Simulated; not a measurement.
# CO on Ir(100): change of the work function, part 2 of 5

Wanted: Δφ(θ) for CO/Ir(100), starting from the hollow site.

Plane-wave DFT, PBE, built-in PAW.

So far, work function, upper face (eV): step 2 (the clean slab) 5.56.

**3. Adsorbate added, k-mesh 4×4×1, coverage 0.111 ML**

System of this step: CO/Ir(100). The cell holds 38 atoms: 36 Ir, 1 C and 1 O. Cell: a = 8.146 Å, b = 8.146 Å, c = 25.915 Å, α = 90.0°, β = 90.0°, γ = 90.0°. Vacuum lies along c.

The clean slab as it ended is repeated in the plane and the adsorbate is set on one face; the cell's size fixes the coverage, and the k-mesh shrinks with it to keep the sampling density about even. Adsorbate and upper layers relax, since the dipole depends on the height.

input.yaml

```yaml
crystal:
  lattice:
    - [8.1458701194, 0.0, 0.0]
    - [0.0, 8.1458701194, 0.0]
    - [0.0, 0.0, 25.9146726501]
  atoms:
    - { symbol: Ir, position: [0.1666666667, 0.1666666667, 0.3472936016] }
    - { symbol: Ir, position: [0.0, 0.0, 0.4213829033] }
    - { symbol: Ir, position: [0.1666666667, 0.1666666667, 0.4973079251] }
    - { symbol: Ir, position: [0.0, 0.0, 0.5689242318] }
    - { symbol: Ir, position: [0.1666666667, 0.5, 0.3472936016] }
    - { symbol: Ir, position: [0.0, 0.3333333333, 0.4213829033] }
    - { symbol: Ir, position: [0.1666666667, 0.5, 0.4973079251] }
    - { symbol: Ir, position: [0.0, 0.3333333333, 0.5689242318] }
    - { symbol: Ir, position: [0.1666666667, 0.8333333333, 0.3472936016] }
    - { symbol: Ir, position: [0.0, 0.6666666667, 0.4213829033] }
    - { symbol: Ir, position: [0.1666666667, 0.8333333333, 0.4973079251] }
    - { symbol: Ir, position: [0.0, 0.6666666667, 0.5689242318] }
    - { symbol: Ir, position: [0.5, 0.1666666667, 0.3472936016] }
    - { symbol: Ir, position: [0.3333333333, 0.0, 0.4213829033] }
    - { symbol: Ir, position: [0.5, 0.1666666667, 0.4973079251] }
    - { symbol: Ir, position: [0.3333333333, 0.0, 0.5689242318] }
    - { symbol: Ir, position: [0.5, 0.5, 0.3472936016] }
    - { symbol: Ir, position: [0.3333333333, 0.3333333333, 0.4213829033] }
    - { symbol: Ir, position: [0.5, 0.5, 0.4973079251] }
    - { symbol: Ir, position: [0.3333333333, 0.3333333333, 0.5689242318] }
    - { symbol: Ir, position: [0.5, 0.8333333333, 0.3472936016] }
    - { symbol: Ir, position: [0.3333333333, 0.6666666667, 0.4213829033] }
    - { symbol: Ir, position: [0.5, 0.8333333333, 0.4973079251] }
    - { symbol: Ir, position: [0.3333333333, 0.6666666667, 0.5689242318] }
    - { symbol: Ir, position: [0.8333333333, 0.1666666667, 0.3472936016] }
    - { symbol: Ir, position: [0.6666666667, 0.0, 0.4213829033] }
    - { symbol: Ir, position: [0.8333333333, 0.1666666667, 0.4973079251] }
    - { symbol: Ir, position: [0.6666666667, 0.0, 0.5689242318] }
    - { symbol: Ir, position: [0.8333333333, 0.5, 0.3472936016] }
    - { symbol: Ir, position: [0.6666666667, 0.3333333333, 0.4213829033] }
    - { symbol: Ir, position: [0.8333333333, 0.5, 0.4973079251] }
    - { symbol: Ir, position: [0.6666666667, 0.3333333333, 0.5689242318] }
    - { symbol: Ir, position: [0.8333333333, 0.8333333333, 0.3472936016] }
    - { symbol: Ir, position: [0.6666666667, 0.6666666667, 0.4213829033] }
    - { symbol: Ir, position: [0.8333333333, 0.8333333333, 0.4973079251] }
    - { symbol: Ir, position: [0.6666666667, 0.6666666667, 0.5689242318] }
    - { symbol: C, position: [0.1666666667, 0.1666666667, 0.6079441119] }
    - { symbol: O, position: [0.1666666667, 0.1666666667, 0.6527063984] }
kpoints:
  mp_grid: { grid: [4, 4, 1] }
hamiltonian:
  xc: pbe
scf:
  occupations: { method: fermi_dirac, width: 0.1 }
  convergence: { dr2_threshold: 1.0e-08 }
efield:
  axis: 3
  dipole_correction: true
  ramp_position: 0.97
  ramp_width: 0.06
relax:
  f_tol: 0.02
  max_steps: 60
  constraints:
    - { sites: [0, 1, 4, 5, 8, 9, 12, 13, 16, 17, 20, 21, 24, 25, 28, 29, 32, 33] }
output:
  bader: true
  write_potential: true
  write_density: true
  volumetric_format: npy
```

Command:

```bash
$ dft run input.yaml --threads 4 --pin off --max-ram 12288MiB --backend cpu --events-out ev --progress --plain --runs-dir out
```

Numbers of over 12 decimals in the logs are rounded to 6 here.

The log of the run:

```text
[...]
Crystal: 38 atoms, lattice volume = 1719.573 Å³
Basis set: ecut = 420 eV, 33663 PW (Γ), exchange–correlation on 120×120×360 points (8 copies of the dense FFT grid, shifted against one another)
Bands: 374, of which v1, the nominal top of the filled ones, is band 311 counted from 1 (310 counted from 0)
Symmetry: 8 space group operations
[...]
k-points: 6 of 16
[...]
SCF iter   1: F=—  HF=-430465.413936 eV  |F-HF|=—  |Δ(HF+E_count)|=         —  Δρ=6.45e-3  dr2=4.40e0  ethr=1.77e-3  p=-0.136 e·Å  D=-1.43e-2 V/Å  ΔV_dip=0.37 eV  dr2_dipole=4.81e-2  V_vac-E_F(+/−)=5.55/5.18 eV  ⟨swp⟩=8.5  Hψ=9853  notcnv=0  defer=69
[...]
SCF iter  11: F=-430465.229543 eV  HF=-430465.229543 eV  |F-HF|=2.89e-8  |Δ(HF+E_count)|=   1.08e-7  Δρ=2.49e-7  dr2=1.88e-9  ethr=1.61e-12  p=-0.114 e·Å  D=-1.20e-2 V/Å  ΔV_dip=0.31 eV  dr2_dipole=1.20e-10  V_vac-E_F(+/−)=5.87/5.56 eV  ⟨swp⟩=9.5  Hψ=15163  notcnv=0
SCF 1 converged in 11 iterations: F = -430465.229543 eV  dr2 = 1.88e-9
[...]
relax step   1: F+E_penalty+E_count = -430465.22954264 eV  Δ(F+E_penalty+E_count) = +0.000e0 eV  max|allowed force component| = 5.522e0 eV/Å  Δτ_max = 0.0000 Å  (11 SCF iters, accepted)
[...]
SCF iter  10: F=-430465.617124 eV  HF=-430465.617124 eV  |F-HF|=2.49e-8  |Δ(HF+E_count)|=   1.64e-7  Δρ=2.56e-7  dr2=2.96e-9  ethr=1.61e-12  p=-0.162 e·Å  D=-1.70e-2 V/Å  ΔV_dip=0.44 eV  dr2_dipole=2.08e-10  V_vac-E_F(+/−)=5.99/5.55 eV  ⟨swp⟩=9.8  Hψ=15081  notcnv=0
SCF 2 converged in 10 iterations: F = -430465.617124 eV  dr2 = 2.96e-9
[...]
relax step   2: F+E_penalty+E_count = -430465.61712392 eV  Δ(F+E_penalty+E_count) = -3.876e-1 eV  max|allowed force component| = 7.227e-1 eV/Å  Δτ_max = 0.1948 Å  (10 SCF iters, accepted)
SCF iter   1: F=—  HF=-430465.681739 eV  |F-HF|=—  |Δ(HF+E_count)|=         —  Δρ=2.58e-3  dr2=5.77e-2  ethr=1.33e-4  p=-0.162 e·Å  D=-1.70e-2 V/Å  ΔV_dip=0.44 eV  dr2_dipole=1.61e-4  V_vac-E_F(+/−)=5.99/5.55 eV  ⟨swp⟩=4.7  Hψ=5543  notcnv=0  defer=93
[...]
SCF iter   9: F=-430465.672642 eV  HF=-430465.672642 eV  |F-HF|=2.86e-8  |Δ(HF+E_count)|=   9.24e-8  Δρ=2.45e-7  dr2=1.97e-9  ethr=1.61e-12  p=-0.169 e·Å  D=-1.78e-2 V/Å  ΔV_dip=0.46 eV  dr2_dipole=1.03e-11  V_vac-E_F(+/−)=6.02/5.56 eV  ⟨swp⟩=9.7  Hψ=15133  notcnv=0
SCF 3 converged in 9 iterations: F = -430465.672642 eV  dr2 = 1.97e-9
[...]
relax step   3: F+E_penalty+E_count = -430465.67264244 eV  Δ(F+E_penalty+E_count) = -5.552e-2 eV  max|allowed force component| = 4.632e-1 eV/Å  Δτ_max = 0.0768 Å  (9 SCF iters, accepted)
[...]
relax step   4: F+E_penalty+E_count = -430465.68035020 eV  Δ(F+E_penalty+E_count) = -7.708e-3 eV  max|allowed force component| = 2.985e-1 eV/Å  Δτ_max = 0.0396 Å  (8 SCF iters, accepted)
[...]
relax step   5: F+E_penalty+E_count = -430465.68109222 eV  Δ(F+E_penalty+E_count) = -7.420e-4 eV  max|allowed force component| = 2.190e-2 eV/Å  Δτ_max = 0.0027 Å  (7 SCF iters, accepted)
SCF iter   1: F=—  HF=-430465.682275 eV  |F-HF|=—  |Δ(HF+E_count)|=         —  Δρ=5.44e-5  dr2=1.54e-4  ethr=4.50e-7  p=-0.163 e·Å  D=-1.71e-2 V/Å  ΔV_dip=0.44 eV  dr2_dipole=3.93e-5  V_vac-E_F(+/−)=6.00/5.56 eV  ⟨swp⟩=2.0  Hψ=3702  notcnv=0  defer=86
[...]
SCF iter   6: F=-430465.681110 eV  HF=-430465.681110 eV  |F-HF|=3.22e-8  |Δ(HF+E_count)|=   6.57e-8  Δρ=3.09e-7  dr2=3.39e-9  ethr=1.61e-12  p=-0.163 e·Å  D=-1.71e-2 V/Å  ΔV_dip=0.44 eV  dr2_dipole=7.90e-11  V_vac-E_F(+/−)=6.00/5.56 eV  ⟨swp⟩=9.3  Hψ=14554  notcnv=0
SCF 6 converged in 6 iterations: F = -430465.681110 eV  dr2 = 3.39e-9
relax step   6: F+E_penalty+E_count = -430465.68110961 eV  Δ(F+E_penalty+E_count) = -1.739e-5 eV  max|allowed force component| = 4.783e-3 eV/Å  Δτ_max = 0.0011 Å  (6 SCF iters, accepted)
NSCF: frozen V_eff on 6 k-points
[...]
SCF converged after 6 iterations
Free energy (F): -430465.681110 eV
[...]
Internal energy: -430463.985867 eV  (E = F + TS)
E sigma→0 (E₀):  -430464.833488 eV
Entropy (-TS):   -1.695243 eV (-44.612 meV/atom)
Fermi energy:    3.661741 eV
Dipole field:    D = -0.017102 V/Å  (p = -0.162524 e·Å, saw-weighted, corrected)
Work function:   Φ+ = 6.0043 eV   Φ− = 5.5611 eV
[...]
--- Forces (eV/Å), atoms counted from 1 ---
  atom   1  Ir     0.00000000     0.00000000     0.62940462
  atom   2  Ir    -0.05340262    -0.05340262    -0.60531096
  atom   3  Ir    -0.00000000     0.00000000    -0.00038951
  atom   4  Ir    -0.00007864    -0.00007864     0.00055992
  atom   5  Ir     0.00000000    -0.00286598     0.63109479
  atom   6  Ir    -0.05340262     0.05340262    -0.60531096
  atom   7  Ir     0.00000000     0.00042323    -0.00041227
  atom   8  Ir    -0.00007864     0.00007864     0.00055992
  atom   9  Ir     0.00000000     0.00286598     0.63109479
  atom  10  Ir    -0.01431764     0.00000000    -0.63040154
  atom  11  Ir     0.00000000    -0.00042323    -0.00041227
  atom  12  Ir     0.00024149     0.00000000     0.00202357
  atom  13  Ir    -0.00286598     0.00000000     0.63109479
  atom  14  Ir     0.05340262    -0.05340262    -0.60531096
  atom  15  Ir     0.00042323     0.00000000    -0.00041227
  atom  16  Ir     0.00007864    -0.00007864     0.00055992
  atom  17  Ir     0.00543825     0.00543825     0.63983167
  atom  18  Ir     0.05340262     0.05340262    -0.60531096
  atom  19  Ir     0.00037937     0.00037937     0.00053634
  atom  20  Ir     0.00007864     0.00007864     0.00055992
  atom  21  Ir     0.00543825    -0.00543825     0.63983167
  atom  22  Ir     0.01431764     0.00000000    -0.63040154
  atom  23  Ir     0.00037937    -0.00037937     0.00053634
  atom  24  Ir    -0.00024149     0.00000000     0.00202357
  atom  25  Ir     0.00286598     0.00000000     0.63109479
  atom  26  Ir    -0.00000000    -0.01431764    -0.63040154
  atom  27  Ir    -0.00042323     0.00000000    -0.00041227
  atom  28  Ir     0.00000000     0.00024149     0.00202357
  atom  29  Ir    -0.00543825     0.00543825     0.63983167
  atom  30  Ir    -0.00000000     0.01431764    -0.63040154
  atom  31  Ir    -0.00037937     0.00037937     0.00053634
  atom  32  Ir     0.00000000    -0.00024149     0.00202357
  atom  33  Ir    -0.00543825    -0.00543825     0.63983167
  atom  34  Ir    -0.00000000     0.00000000    -0.78049469
  atom  35  Ir    -0.00037937    -0.00037937     0.00053634
  atom  36  Ir    -0.00000000     0.00000000    -0.00031977
  atom  37  C      0.00000000     0.00000000     0.00478317
  atom  38  O     -0.00000000     0.00000000    -0.00474245
  max |Σ_I F_I| component: 7.25e-5 eV/Å
--- Band table (eV; the first three rows and the last of 6) ---
  k-point 0: bands = [... 307 lower, 3.3023, 3.5194, 3.5329, 3.5329, 3.6402, 3.6983, 3.6987, 3.6987, ... 59 higher]
  k-point 1: bands = [... 307 lower, 3.5875, 3.6239, 3.6326, 3.6867, 3.6948, 3.6952, 3.7078, 3.7273, ... 59 higher]
  k-point 2: bands = [... 307 lower, 3.4659, 3.6790, 3.6822, 3.6919, 3.6954, 3.7453, 3.8070, 3.8104, ... 59 higher]
  k-point 5: bands = [... 307 lower, 3.5004, 3.5327, 3.5327, 3.5433, 3.5485, 3.6359, 3.6382, 3.6382, ... 59 higher]
--- Relaxed structure (6 steps of the walk, 6 accepted, 0 SCFs on fresh bases) ---
  F+E_penalty+E_count = -430465.68110961 eV   max|allowed force component| = 4.783e-3 eV/Å
  atoms:
    - { symbol: Ir, position: [0.166667, 0.166667, 0.347294] }
    - { symbol: Ir, position: [1.6666679732231007e-11, 1.6666679732231007e-11, 0.421383] }
    - { symbol: Ir, position: [0.166667, 0.166667, 0.495707] }
    - { symbol: Ir, position: [0.00105268, 0.00105268, 0.570024] }
    - { symbol: Ir, position: [0.166667, 0.500000, 0.347294] }
    - { symbol: Ir, position: [1.6666679732231007e-11, 0.333333, 0.421383] }
    - { symbol: Ir, position: [0.166667, 0.500476, 0.497067] }
    - { symbol: Ir, position: [0.00105268, 0.332281, 0.570024] }
    - { symbol: Ir, position: [0.166667, 0.833333, 0.347294] }
    - { symbol: Ir, position: [1.6666679732231007e-11, 0.666667, 0.421383] }
    - { symbol: Ir, position: [0.166667, 0.832858, 0.497067] }
    - { symbol: Ir, position: [0.000251562, 0.666667, 0.568674] }
    - { symbol: Ir, position: [0.500000, 0.166667, 0.347294] }
    - { symbol: Ir, position: [0.333333, 1.6666679732231007e-11, 0.421383] }
    - { symbol: Ir, position: [0.500476, 0.166667, 0.497067] }
    - { symbol: Ir, position: [0.332281, 0.00105268, 0.570024] }
    - { symbol: Ir, position: [0.500000, 0.500000, 0.347294] }
    - { symbol: Ir, position: [0.333333, 0.333333, 0.421383] }
    - { symbol: Ir, position: [0.500126, 0.500126, 0.497344] }
    - { symbol: Ir, position: [0.332281, 0.332281, 0.570024] }
    - { symbol: Ir, position: [0.500000, 0.833333, 0.347294] }
    - { symbol: Ir, position: [0.333333, 0.666667, 0.421383] }
    - { symbol: Ir, position: [0.500126, 0.833207, 0.497344] }
    - { symbol: Ir, position: [0.333082, 0.666667, 0.568674] }
    - { symbol: Ir, position: [0.833333, 0.166667, 0.347294] }
    - { symbol: Ir, position: [0.666667, 1.6666679732231007e-11, 0.421383] }
    - { symbol: Ir, position: [0.832858, 0.166667, 0.497067] }
    - { symbol: Ir, position: [0.666667, 0.000251562, 0.568674] }
    - { symbol: Ir, position: [0.833333, 0.500000, 0.347294] }
    - { symbol: Ir, position: [0.666667, 0.333333, 0.421383] }
    - { symbol: Ir, position: [0.833207, 0.500126, 0.497344] }
    - { symbol: Ir, position: [0.666667, 0.333082, 0.568674] }
    - { symbol: Ir, position: [0.833333, 0.833333, 0.347294] }
    - { symbol: Ir, position: [0.666667, 0.666667, 0.421383] }
    - { symbol: Ir, position: [0.833207, 0.833207, 0.497344] }
    - { symbol: Ir, position: [0.666667, 0.666667, 0.568754] }
    - { symbol: C, position: [0.166667, 0.166667, 0.617867] }
    - { symbol: O, position: [0.166667, 0.166667, 0.664290] }
--- Bader charges: 38 sites ---
  site symbol  charge [e]  shift [e]
     0     Ir     -0.0584     0.0000
     1     Ir      0.0552     0.0000
     2     Ir      0.0680     0.0000
     3     Ir      0.0466     0.0006
     4     Ir     -0.0598     0.0000
     5     Ir      0.0552     0.0000
     6     Ir      0.0678     0.0001
     7     Ir      0.0467     0.0006
     8     Ir     -0.0598     0.0000
     9     Ir      0.0529     0.0000
    10     Ir      0.0678     0.0001
    11     Ir     -0.0536     0.0001
    12     Ir     -0.0598     0.0000
    13     Ir      0.0552     0.0000
    14     Ir      0.0678     0.0001
    15     Ir      0.0466     0.0006
    16     Ir     -0.0596     0.0000
    17     Ir      0.0552     0.0000
    18     Ir      0.0505     0.0001
    19     Ir      0.0467     0.0006
    20     Ir     -0.0596     0.0000
    21     Ir      0.0529     0.0000
    22     Ir      0.0505     0.0001
    23     Ir     -0.0536     0.0001
    24     Ir     -0.0598     0.0000
    25     Ir      0.0529     0.0000
    26     Ir      0.0678     0.0001
    27     Ir     -0.0536     0.0001
    28     Ir     -0.0596     0.0000
    29     Ir      0.0529     0.0000
    30     Ir      0.0505     0.0001
    31     Ir     -0.0536     0.0001
    32     Ir     -0.0596     0.0000
    33     Ir      0.0572     0.0000
    34     Ir      0.0505     0.0001
    35     Ir     -0.0531     0.0001
    36      C      0.6172     0.0013
    37      O     -1.0309     0.0036
  estimated error of the sums over rays = 5.0e-4 e
```

Elapsed: 19 min, on 4 threads of Arm Neoverse V1, shared host; peak memory 9.2 GiB; 75 min of CPU time.

This run has no spin polarisation, although Ir can carry a moment.

Step by step:

| step | energy less that of the first step (eV) | largest force component (eV/Å) |
| --- | --- | --- |
| 1 | 0.0000 | 5.5224 |
| 2 | -0.3876 | 0.7227 |
| 3 | -0.4431 | 0.4632 |
| 4 | -0.4508 | 0.2985 |
| 5 | -0.4515 | 0.0219 |
| 6 | -0.4516 | 0.0048 |

The run keeps the 8 symmetry operations that it works with, so distortions that break them were not tested.

The atoms that moved most (Å):

| atom | dx | dy | dz | length |
| --- | --- | --- | --- | --- |
| O38 | 0.000 | 0.000 | 0.300 | 0.300 |
| C37 | 0.000 | 0.000 | 0.257 | 0.257 |
| Ir3 | 0.000 | 0.000 | -0.041 | 0.041 |
| Ir4 | 0.009 | 0.009 | 0.029 | 0.031 |
| Ir8 | 0.009 | -0.009 | 0.029 | 0.031 |
| Ir16 | -0.009 | 0.009 | 0.029 | 0.031 |
| Ir20 | -0.009 | -0.009 | 0.029 | 0.031 |
| Ir15 | 0.004 | 0.000 | -0.006 | 0.007 |

Final coordinates:

```xyz
38
Lattice="8.1459 0.0000 0.0000 0.0000 8.1459 0.0000 0.0000 0.0000 25.9147" Properties=species:S:1:pos:R:3
Ir    1.3576    1.3576    9.0000
Ir    0.0000    0.0000   10.9200
Ir    1.3576    1.3576   12.8461
Ir    0.0086    0.0086   14.7720
Ir    1.3576    4.0729    9.0000
Ir    0.0000    2.7153   10.9200
Ir    1.3576    4.0768   12.8813
Ir    0.0086    2.7067   14.7720
Ir    1.3576    6.7882    9.0000
Ir    0.0000    5.4306   10.9200
Ir    1.3576    6.7843   12.8813
Ir    0.0020    5.4306   14.7370
Ir    4.0729    1.3576    9.0000
Ir    2.7153    0.0000   10.9200
Ir    4.0768    1.3576   12.8813
Ir    2.7067    0.0086   14.7720
Ir    4.0729    4.0729    9.0000
Ir    2.7153    2.7153   10.9200
Ir    4.0740    4.0740   12.8885
Ir    2.7067    2.7067   14.7720
Ir    4.0729    6.7882    9.0000
Ir    2.7153    5.4306   10.9200
Ir    4.0740    6.7872   12.8885
Ir    2.7132    5.4306   14.7370
Ir    6.7882    1.3576    9.0000
Ir    5.4306    0.0000   10.9200
Ir    6.7843    1.3576   12.8813
Ir    5.4306    0.0020   14.7370
Ir    6.7882    4.0729    9.0000
Ir    5.4306    2.7153   10.9200
Ir    6.7872    4.0740   12.8885
Ir    5.4306    2.7132   14.7370
Ir    6.7882    6.7882    9.0000
Ir    5.4306    5.4306   10.9200
Ir    6.7872    6.7872   12.8885
Ir    5.4306    5.4306   14.7391
C     1.3576    1.3576   16.0118
O     1.3576    1.3576   17.2149
```

Numbers from this step:

| Item | Value |
| --- | --- |
| energy at zero smearing | -430464.8335 eV |
| work function, upper face | 6.004 eV |
| work function, lower face | 5.561 eV |
| dipole along the normal | -0.1625 e·Å |
| step between the vacuum levels | 0.4432 eV |

Running mean over 1.92 Å of the planar mean; the ramp of the sawtooth is left out. Table of electron's electrostatic potential energy less the Fermi level by z:

z (Å), electron's electrostatic potential energy less the Fermi level (eV) and a bar from the least value:
```
        4        5.6 #############################
        5        5.6 #############################
        6        5.5 #############################
        7        4.7 ############################
        8       -3.5 ################
        9      -12.3 ##
       10      -13.2 #
       11      -13.3 #
       12      -13.0 #
       13      -13.6 
       14      -13.8 
       15      -11.8 ###
       16       -1.2 ###################
       17        4.5 ############################
       18        5.5 #############################
       19        6.0 ##############################
       20        6.0 ##############################
       21        6.0 ##############################
       22        6.0 ##############################
```

The relaxation took 6 steps and lowered the energy by 0.45 eV; the largest force on the free atoms ends at 0.0048 eV/Å.

The covered face has 6.00 eV, +0.44 eV against the clean one; the bare back face has moved by -0.01 eV, a measure of how thin the slab is.

(Part 2 of 5 ends here.)

[Logs are printed without paths, hosts, clocks, repeated set-up lines and the standing remarks that a program may print on its own settings, such as how far it seeks lower states.]

[Hosts, paths, dates, database ids (printed as entryN), source tags and the programs' standing remarks are cut or masked in the printed files.]

[Maps of the electrostatic potential energy from the program leave out the sawtooth potential of an applied field or a dipole correction, so their vacuum need not be flat; planar profiles and work functions include it.]
